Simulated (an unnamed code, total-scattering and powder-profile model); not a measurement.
# The PDF of Zn2Bi

Space group Fd-3m (no. 227, origin choice 1), a = 7.7944 Å.

```csv
site,atom,x,y,z
8b,Bi,1/4,3/4,1/4
16c,Zn,7/8,7/8,1/8
```

The structure is made up (other elements in a known structure type) and was relaxed with DFT (PBEsol) in that symmetry; it need not be stable.

G(r) = 4πr[ρ(r) − ρ₀] is calculated in real space: each pair gives a Gaussian of variance (Ui + Uj)(1 − δ₂/r² + Qbroad²r²) and weight bi bj/⟨b⟩², damped by exp(−(Qdamp r)²/2) and cut at Qmax. Settings: X-ray weights (bi = Z), Uiso Bi 0.005, Zn 0.0079 Å², Qmax 20 Å⁻¹, Qdamp 0.04 Å⁻¹, Qbroad 0.017 Å⁻¹, δ₂ 1 Å², r up to 10.0 Å.

Predict G(r) up to 10 Å.

| maximum (Å) | G (Å⁻²) | heaviest pairs near it |
| --- | --- | --- |
| 2.77 | 0.1 | Zn–Zn 2.756 Å, 6 per Zn on average |
| 3.27 | 10.0 | Bi–Zn 3.231 Å, 12 per Bi on average; Bi–Bi 3.375 Å, 4 per Bi on average |

Weights bi bj/⟨b⟩² an atom pair: Bi–Bi 3.03, Bi–Zn 1.10, Zn–Zn 0.40.

Maxima of clear prominence from the shortest distance on, r in Å (G in Å⁻²): 2.77 (0.1), 3.27 (10.0), 5.07 (5.0), 5.51 (6.7), 6.43 (7.2), 7.47 (8.0), 8.46 (8.2), 9.52 (5.8).

r in Å, G in Å⁻²: 1.00 -0.6, 1.20 -0.8, 1.40 -0.9, 1.60 -1.0, 1.80 -1.2, 2.00 -1.2, 2.20 -1.4, 2.40 -1.6, 2.60 -0.7, 2.80 0.0, 3.00 -0.8, 3.20 8.4, 3.40 5.5, 3.60 -1.9, 3.80 -2.3, 4.00 -2.6, 4.20 -2.6, 4.40 -2.7, 4.60 -2.1, 4.80 -0.4, 5.00 4.0, 5.20 0.7, 5.40 2.9, 5.60 3.7, 5.80 -3.5, 6.00 -2.9, 6.20 -1.1, 6.40 6.8, 6.60 -0.2, 6.80 -4.0, 7.00 -4.2, 7.20 -2.0, 7.40 6.5, 7.60 3.3, 7.80 -1.1, 8.00 -4.2, 8.20 -2.4, 8.40 6.8, 8.60 1.1, 8.80 -5.0, 9.00 -5.1, 9.20 0.1, 9.40 3.4, 9.60 4.1, 9.80 -3.4, 10.00 6.3

Measured cost: 7.6 s on 4 threads of Arm Neoverse V1, shared host (unnamed code, cell relaxation, PBEsol, Zn2Bi, 6 atoms, k-mesh 6×6×6, cutoff 420 eV).

[Logs are printed without paths, hosts, clocks, repeated set-up lines and the standing remarks that a program may print on its own settings, such as how far it seeks lower states.]

[A formula made up here can match a known compound.]
